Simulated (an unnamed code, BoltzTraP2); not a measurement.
# KLiBr2 (invented, CuAu-ordered zincblende type): band edges, effective masses and transport, part 2 of 4

How do electrons and holes move in KLiBr2 (invented, CuAu-ordered zincblende type)? Find the band edges, their curvature and the transport coefficients against doping.

unnamed code; DFT PBE, scalar-relativistic, plane waves, PAW.

So far, gap on the ground-state mesh (eV): step 2 (a first look on a coarse mesh) 4.39; step 3 (relaxing cell and atoms) 4.10.

## Step 4: Relaxation

Band edges move by tens of meV for each per cent of volume, so cell and ions are relaxed before anything is read from the bands.

Contents of input.yaml:

```yaml
crystal:
  lattice:
    - [4.6428886173, 0.0, 0.0]
    - [0.0, 4.6428886173, 0.0]
    - [0.0, 0.0, 6.7630485606]
  atoms:
    - { symbol: Li, position: [0.0, 0.0, 0.0] }
    - { symbol: K, position: [0.5, 0.5, 0.5] }
    - { symbol: Br, position: [0.0, 0.5, 0.1815503124] }
    - { symbol: Br, position: [0.5, 0.0, 0.8184496876] }
kpoints:
  mp_grid: { grid: [6, 6, 4] }
hamiltonian:
  xc: pbe
scf:
  occupations: { method: gaussian, width: 0.02 }
output:
  forces: true
  stress: true
  eigenvalues: true
  write_density: true
  write_potential: true
  elf: true
  volumetric_format: npy
relax:
  adjacent_minimum: "off"
  f_tol: 0.005
  max_steps: 80
  cell: { stress_tol: 0.05 }
```

Run with:

```console
dft run input.yaml --threads 2 --pin off --max-ram 5120MiB --backend cpu --events-out ev --progress --plain --runs-dir out
```

Numbers of over 12 decimals in the logs are rounded to 6 here.

What it wrote:

```text
[...]
Crystal: 4 atoms, lattice volume = 145.787 Å³
Basis set: ecut = 420 eV, 2863 PW (Γ), exchange–correlation on 64×64×96 points (8 copies of the dense FFT grid, shifted against one another)
Bands: 17, of which v1, the nominal top of the filled ones, is band 13 counted from 1 (12 counted from 0)
Symmetry: 8 space group operations
[...]
k-points: 30 of 144 (time reversal used)
[...]
SCF iter   1: F=—  HF=-7315.170816 eV  |F-HF|=—  |Δ(HF+E_count)|=         —  Δρ=3.45e-4  dr2=1.77e-4  ethr=1.77e-3  ⟨swp⟩=9.3  Hψ=3455  notcnv=0
[...]
SCF iter   6: F=-7315.170518 eV  HF=-7315.170518 eV  |F-HF|=1.13e-8  |Δ(HF+E_count)|=   2.12e-7  Δρ=1.44e-6  dr2=5.35e-9  ethr=3.85e-10  ⟨swp⟩=10.9  Hψ=3928  notcnv=0
SCF 1 converged in 6 iterations: F = -7315.170518 eV  dr2 = 5.35e-9
[...]
relax step   1: F+E_penalty+E_count = -7315.17051774 eV  Δ(F+E_penalty+E_count) = +0.000e0 eV  max|allowed force component| = 2.368e-2 eV/Å  Δτ_max = 0.0000 Å  P = +0.018 GPa  Ω = 145.787 Å³  (6 SCF iters, dr2 threshold 1.00e-7 eV, accepted)
Crystal: 4 atoms, lattice volume = 146.133 Å³
[...]
SCF iter   4: F=-7315.170890 eV  HF=-7315.170890 eV  |F-HF|=3.13e-8  |Δ(HF+E_count)|=   1.83e-7  Δρ=3.40e-6  dr2=1.77e-8  ethr=1.35e-10  ⟨swp⟩=11.4  Hψ=4047  notcnv=0
SCF 2 converged in 4 iterations: F = -7315.170890 eV  dr2 = 1.77e-8
relax step   2: F+E_penalty+E_count = -7315.17089042 eV  Δ(F+E_penalty+E_count) = -3.727e-4 eV  max|allowed force component| = 4.133e-3 eV/Å  Δτ_max = 0.0120 Å  P = -0.004 GPa  Ω = 146.133 Å³  energy of the carried Pulay correction = -1.059e-5 eV  (4 SCF iters, dr2 threshold 3.51e-8 eV, accepted)
Crystal: 4 atoms, lattice volume = 146.136 Å³
[...]
SCF iter   4: F=-7315.171040 eV  HF=-7315.171040 eV  |F-HF|=3.80e-9  |Δ(HF+E_count)|=   4.44e-8  Δρ=1.23e-6  dr2=2.73e-9  ethr=3.09e-11  ⟨swp⟩=9.3  Hψ=3381  notcnv=0
SCF 3 converged in 4 iterations: F = -7315.171040 eV  dr2 = 2.73e-9
relax step   3: F+E_penalty+E_count = -7315.17103975 eV  Δ(F+E_penalty+E_count) = -1.493e-4 eV  max|allowed force component| = 5.978e-3 eV/Å  Δτ_max = 0.0022 Å  P = -0.006 GPa  Ω = 146.136 Å³  energy of the carried Pulay correction = -1.067e-5 eV  (4 SCF iters, dr2 threshold 8.04e-9 eV, accepted)
[...]
relax step   4: F+E_penalty+E_count = -7315.17158075 eV  Δ(F+E_penalty+E_count) = -5.410e-4 eV  max|allowed force component| = 4.448e-3 eV/Å  Δτ_max = 0.0103 Å  P = -0.007 GPa  Ω = 145.904 Å³  energy of the carried Pulay correction = -3.582e-6 eV  (5 SCF iters, dr2 threshold 6.36e-9 eV, accepted)
[...]
SCF iter   5: F=-7315.171575 eV  HF=-7315.171575 eV  |F-HF|=3.46e-11  |Δ(HF+E_count)|=  3.94e-10  Δρ=7.80e-8  dr2=8.10e-12  ethr=1.00e-12  ⟨swp⟩=6.2  Hψ=2362  notcnv=0
SCF 5 converged in 5 iterations: F = -7315.171575 eV  dr2 = 8.10e-12
relax step   5: F+E_penalty+E_count = -7315.17157469 eV  Δ(F+E_penalty+E_count) = +6.063e-6 eV  max|allowed force component| = 4.442e-3 eV/Å  Δτ_max = 0.0000 Å  P = -0.007 GPa  Ω = 145.904 Å³  stress off target by 6.99e-3 GPa  SCF on the basis re-selected at this cell (its energy is not comparable with the rows above)  (5 SCF iters)
basis re-selected at this cell: Δ(F+E_penalty+E_count) = +6.063e-6 eV, ΔP = -0.000 GPa vs the last step (what re-selecting the basis moved, of the pressure what is left beyond the Pulay correction that the steps carried, after the strain that the cell walked since its last selection, with what the two solves' SCF thresholds leave and, on support functions, any second-order correction that the steps lacked; it is no m [...]
SCF converged after 5 iterations
Free energy (F): -7315.171575 eV
[...]
Internal energy: -7315.171575 eV  (E = F + TS)
E sigma→0 (E₀):  -7315.171575 eV
Fermi energy:    1.768063 eV
[...]
--- Forces (eV/Å), atoms counted from 1 ---
  atom   1  Li     0.00000000     0.00000000     0.00000000
  atom   2  K     -0.00000000     0.00000000     0.00000000
  atom   3  Br     0.00000000    -0.00000000    -0.00444168
  atom   4  Br     0.00000000     0.00000000     0.00444168
  max |Σ_I F_I| component: 2.36e-16 eV/Å
--- Stress (GPa, compression-positive) ---
       -0.006927       0.000000      -0.000000
        0.000000      -0.006927       0.000000
       -0.000000       0.000000      -0.006988
  P = ⅓ Tr σ = -0.0069 GPa (-0.069 kbar)
--- Band table (eV; the first three rows and the last of 30) ---
  k-point 0: bands = [... 9 lower, -1.0054, -0.5029, -0.3149, -0.3149, 3.8179, 5.2844, 6.9120, 8.1464]
  k-point 1: bands = [... 9 lower, -1.0196, -0.6586, -0.2980, -0.2980, 4.2258, 5.4431, 6.8147, 7.8396]
  k-point 2: bands = [... 9 lower, -1.0332, -0.8617, -0.2818, -0.2818, 4.9020, 5.4276, 6.5304, 7.6164]
  k-point 29: bands = [... 9 lower, -1.0884, -0.8649, -0.8649, -0.6019, 6.1400, 6.1400, 6.3578, 8.4740]
--- Relaxed structure (4 steps of the walk, 4 accepted, 1 SCFs on fresh bases) ---
[...]
cell:  # Å, volume = 145.9041 Å³
    - [4.598209, 0, 0]
    - [0, 4.598209, 0.0]
    - [0, 0.0, 6.900652]
  atoms:
    - { symbol: Li, position: [0, 0, 0] }
    - { symbol: K, position: [0.500000, 0.500000, 0.5] }
    - { symbol: Br, position: [0, 0.500000, 0.185179] }
    - { symbol: Br, position: [0.500000, 0, 0.814821] }
```

Elapsed: 27 s, on 2 threads of AMD EPYC 7R43, shared host; peak memory 0.46 GiB.

The steps of the relaxation:

```csv
step,energy less that of the first step (eV),largest force component (eV/Å),pressure (GPa),volume (Å³)
1,0.0000,0.0237,0.02,145.79
2,-0.0004,0.0041,0.00,146.13
3,-0.0005,0.0060,-0.01,146.14
4,-0.0011,0.0044,-0.01,145.90
5*,-0.0011,0.0044,-0.01,145.90
```

Relaxation steps marked * repeat the geometry before them on a plane-wave basis chosen anew for their cell, so energy and pressure can jump there.

The run keeps the 8 symmetry operations that it works with, so distortions that break them were not tested.

```csv
"conventional cell, symmetrised",before,after,change
a (Å),4.643,4.598,-1.0 %
b (Å),4.643,4.598,-1.0 %
c (Å),6.763,6.901,+2.0 %
volume (Å³/atom),36.45,36.48,+0.1 %
```

The atoms that moved most (Å, as changes of fractional coordinates times the final cell):

```csv
atom,dx,dy,dz,length
Br3,0.000,0.000,0.025,0.025
Br4,0.000,0.000,-0.025,0.025
```

The relaxed structure:

```cif
data_structure
_symmetry_space_group_name_H-M 'P 1'
_symmetry_Int_Tables_number 1
_cell_length_a 4.5982
_cell_length_b 4.5982
_cell_length_c 6.9007
_cell_angle_alpha 90.000
_cell_angle_beta 90.000
_cell_angle_gamma 90.000
_cell_volume 145.90
loop_
_atom_site_label
_atom_site_type_symbol
_atom_site_fract_x
_atom_site_fract_y
_atom_site_fract_z
_atom_site_occupancy
Li1 Li 0.00000 0.00000 0.00000 1
K2 K 0.50000 0.50000 0.50000 1
Br3 Br 0.00000 0.50000 0.18518 1
Br4 Br 0.50000 0.00000 0.81482 1
```

This step gave:

```yaml
free_energy: -7315.1716 eV
pressure: -0.006947 GPa
energy_per_atom: -1828.7929 eV
volume_per_atom: 36.48 Å³
gap_on_the_ground_state_mesh: 4.100 eV
direct_gap_on_the_ground_state_mesh: 4.133 eV
```

Valence density in the ac plane at fractional y = 0.000, with atoms of Li and Br within 0.2 Å of it. It is the smooth field of the valence electrons, not physical close to the nuclei.

Values in e/Å³, 21 rows by 14 columns, each cell a mean:
```
4.6 1.6 0.1 0.1 0.2 0.4 0.5 0.6 0.5 0.3 0.2 0.1 0.4 2.7
0.6 0.2 0.1 0.2 0.4 0.8 1.0 1.1 1.0 0.6 0.3 0.1 0.1 0.4
0.0 0.1 0.1 0.3 0.6 1.1 0.9 0.8 1.1 1.0 0.5 0.2 0.1 0.0
0.0 0.0 0.1 0.3 0.7 1.1 0.5 0.2 0.8 1.0 0.6 0.2 0.1 0.0
0.0 0.0 0.1 0.3 0.6 1.1 0.8 0.6 1.0 0.9 0.5 0.2 0.1 0.0
0.0 0.0 0.1 0.2 0.4 0.9 1.1 1.1 1.0 0.7 0.3 0.1 0.0 0.0
0.0 0.0 0.0 0.1 0.2 0.4 0.6 0.7 0.5 0.3 0.2 0.1 0.0 0.0
0.0 0.0 0.0 0.0 0.1 0.2 0.2 0.3 0.2 0.1 0.1 0.0 0.0 0.0
0.0 0.0 0.0 0.0 0.0 0.1 0.1 0.1 0.1 0.1 0.0 0.0 0.0 0.0
0.0 0.0 0.0 0.0 0.0 0.0 0.0 0.0 0.0 0.0 0.0 0.0 0.0 0.0
0.0 0.0 0.0 0.0 0.0 0.0 0.0 0.0 0.0 0.0 0.0 0.0 0.0 0.0
0.0 0.0 0.0 0.0 0.0 0.0 0.0 0.0 0.0 0.0 0.0 0.0 0.0 0.0
0.0 0.0 0.0 0.0 0.0 0.0 0.0 0.0 0.0 0.0 0.0 0.0 0.0 0.0
0.0 0.0 0.0 0.0 0.0 0.0 0.0 0.0 0.0 0.0 0.0 0.0 0.0 0.0
0.0 0.0 0.0 0.0 0.0 0.0 0.0 0.0 0.0 0.0 0.0 0.0 0.0 0.0
0.0 0.0 0.0 0.0 0.0 0.0 0.0 0.0 0.0 0.0 0.0 0.0 0.0 0.0
0.0 0.0 0.0 0.0 0.0 0.0 0.0 0.0 0.0 0.0 0.0 0.0 0.0 0.0
0.0 0.0 0.0 0.0 0.0 0.0 0.0 0.0 0.0 0.0 0.0 0.0 0.0 0.0
0.2 0.1 0.0 0.0 0.0 0.0 0.0 0.0 0.0 0.0 0.0 0.0 0.0 0.1
2.6 0.9 0.1 0.0 0.0 0.1 0.1 0.1 0.1 0.0 0.0 0.0 0.2 1.5
7.5 2.7 0.2 0.1 0.1 0.1 0.2 0.2 0.2 0.1 0.1 0.1 0.6 4.6
```
Columns run along a (4.6 Å), rows up along c (6.9 Å). Atoms in or near the plane, at fractional coordinates: Li at (0.00, 0.00), Br at (0.50, 0.81).

ELF in the ac plane at fractional y = 0.000, with atoms of Li and Br within 0.2 Å of it. It is the smooth field of the valence electrons, not physical close to the nuclei.

Values in units of 1e-1, 21 rows by 14 columns, each cell a mean:
```
9.5 5.9 0.5 4.0 7.6 8.4 8.6 8.6 8.5 8.2 6.9 1.6 1.9 8.2
3.8 1.2 1.4 6.8 8.5 8.8 8.0 7.5 8.4 8.7 8.2 4.6 0.8 2.2
0.1 0.7 4.3 8.0 8.7 7.9 3.2 1.8 5.2 8.6 8.6 7.0 2.5 0.2
0.3 1.9 5.9 8.0 8.6 6.0 0.5 0.2 2.0 7.8 8.6 7.4 4.3 0.8
0.3 1.8 5.4 7.7 8.5 7.1 2.2 1.1 4.0 8.1 8.3 7.0 4.1 0.9
0.2 1.4 4.6 7.1 8.2 8.5 7.3 6.7 8.0 8.5 7.9 6.2 3.3 0.7
0.1 0.9 3.4 6.0 7.4 8.3 8.6 8.7 8.5 8.0 7.0 5.0 2.3 0.4
0.1 0.5 2.2 4.6 6.2 7.3 7.8 7.9 7.7 6.9 5.7 3.6 1.4 0.2
0.0 0.2 1.0 2.7 4.3 5.5 6.2 6.3 6.0 5.1 3.8 1.9 0.6 0.1
0.0 0.1 0.2 0.7 1.6 2.5 3.0 3.1 2.8 2.1 1.3 0.4 0.1 0.0
0.0 0.0 0.0 0.1 0.3 0.6 0.8 0.8 0.7 0.5 0.2 0.1 0.0 0.0
0.0 0.0 0.0 0.0 0.0 0.1 0.1 0.1 0.1 0.1 0.0 0.0 0.0 0.0
0.1 0.1 0.0 0.0 0.0 0.0 0.0 0.0 0.0 0.0 0.0 0.0 0.0 0.1
0.1 0.1 0.1 0.0 0.0 0.0 0.0 0.0 0.0 0.0 0.0 0.1 0.1 0.1
0.1 0.1 0.1 0.1 0.0 0.0 0.0 0.0 0.0 0.0 0.1 0.1 0.1 0.1
0.2 0.2 0.1 0.1 0.1 0.0 0.0 0.0 0.0 0.0 0.1 0.1 0.2 0.2
0.3 0.2 0.2 0.1 0.1 0.1 0.1 0.1 0.1 0.1 0.1 0.1 0.2 0.2
0.2 0.1 0.1 0.1 0.1 0.2 0.2 0.3 0.2 0.1 0.1 0.1 0.1 0.1
1.4 0.4 0.1 0.2 0.4 1.0 1.6 1.8 1.4 0.7 0.3 0.1 0.1 0.8
8.3 4.9 0.3 0.4 1.9 3.6 4.6 4.9 4.3 3.0 1.3 0.1 1.5 6.8
9.8 8.1 1.0 1.4 4.9 6.7 7.2 7.3 7.1 6.2 3.7 0.3 3.4 9.5
```
Columns run along a (4.6 Å), rows up along c (6.9 Å). Atoms in or near the plane, at fractional coordinates: Li at (0.00, 0.00), Br at (0.50, 0.81).

Electrostatic potential energy in the ac plane at fractional y = 0.000, with atoms of Li and Br within 0.2 Å of it. With pseudopotentials it is smooth inside the atoms' cores, unlike the true potential.

Ten even steps from '_' (-59 eV) to '@' (6 eV), each cell a mean:
```
==**%%@@@@@@%%%%%%@@@@@@##++
####@@@@@@##----==%%@@@@%%##
@@@@@@@@%%--______++%%@@@@@@
@@@@@@@@##..______--%%@@@@@@
@@@@@@@@##::______==%%@@@@@@
@@@@@@@@@@**::..--##@@@@@@@@
@@@@@@@@@@@@%%%%%%@@@@@@@@@@
@@@@@@@@@@@@@@@@@@@@@@@@@@@@
@@@@@@@@@@@@@@@@@@@@@@@@@@@@
@@@@@@@@@@@@@@@@@@@@@@@@@@@@
@@@@@@@@@@@@@@@@@@@@@@@@@@@@
@@@@@@@@@@@@@@@@@@@@@@@@@@@@
@@@@@@@@@@@@@@@@@@@@@@@@@@@@
@@@@@@@@@@@@@@@@@@@@@@@@@@@@
@@@@@@@@@@@@@@@@@@@@@@@@@@@@
@@@@@@@@@@@@@@@@@@@@@@@@@@@@
@@@@@@@@@@@@@@@@@@@@@@@@@@@@
@@@@@@@@@@@@@@@@@@@@@@@@@@@@
%%%%@@@@@@@@@@@@@@@@@@@@@@%%
++**%%@@@@@@@@@@@@@@@@@@##**
--++%%@@@@@@@@@@@@@@@@@@##==
```
Columns run along a (4.6 Å; values clipped at the 3rd and 97th percentile), rows up along c (6.9 Å). Atoms in or near the plane, at fractional coordinates: Li at (0.00, 0.00), Br at (0.50, 0.81).

(Part 2 of 4 ends here.)

[Launcher and loader lines and one remark on files are left out of these logs.]

[Logs are printed without paths, hosts, clocks, repeated set-up lines and the standing remarks that a program may print on its own settings, such as how far it seeks lower states.]

[Hosts, paths, dates, database ids (printed as entryN), source tags and the programs' standing remarks are cut or masked in the printed files.]
